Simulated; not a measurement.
Entries from a set of simulations; values are calculated unless marked as measured.

```xyz
6
Lattice="0.000 4.089 4.089 4.089 0.000 4.089 4.089 4.089 0.000" Properties=species:S:1:pos:R:3 pbc="T T T" subject="Mg5Zr: relaxing a made-up structure" method="DFT, PBE, plane-wave PAW, files of the set soft_1, scalar-relativistic, no spin, cell and ions relaxed at zero pressure; PAW set soft_1 (and 1 further level or step)" program="unnamed code" settings_of_one_run="cutoff 420 eV, 6×6×6 k-mesh, Fermi-Dirac occupations, smearing width 0.05 eV, PAW set soft 1" cost="2 runs, 12 s in all on 4 threads of Intel Xeon Platinum 8488C (Sapphire Rapids), shared host (the runs of this entry)" notes="Bands cross the Fermi level, so it is a metal or semimetal at this level." space_group_relaxed="F-43m" conventional_cell="a = 8.178, b = 8.178, c = 8.178 Å; α = 90.0°, β = 90.0°, γ = 90.0°" volume_per_atom="22.79 Å³ (guess 23.78)"
Zr    0.000    0.000    0.000
Mg    3.060    3.060    5.118
Mg    3.060    5.118    3.060
Mg    5.118    5.118    5.118
Mg    5.118    3.060    3.060
Mg    2.044    2.044    2.044
```

[Logs are printed without paths, hosts, clocks, repeated set-up lines and the standing remarks that a program may print on its own settings, such as how far it seeks lower states.]

[Hosts, paths, dates, database ids (printed as entryN), source tags and the programs' standing remarks are cut or masked in the printed files.]
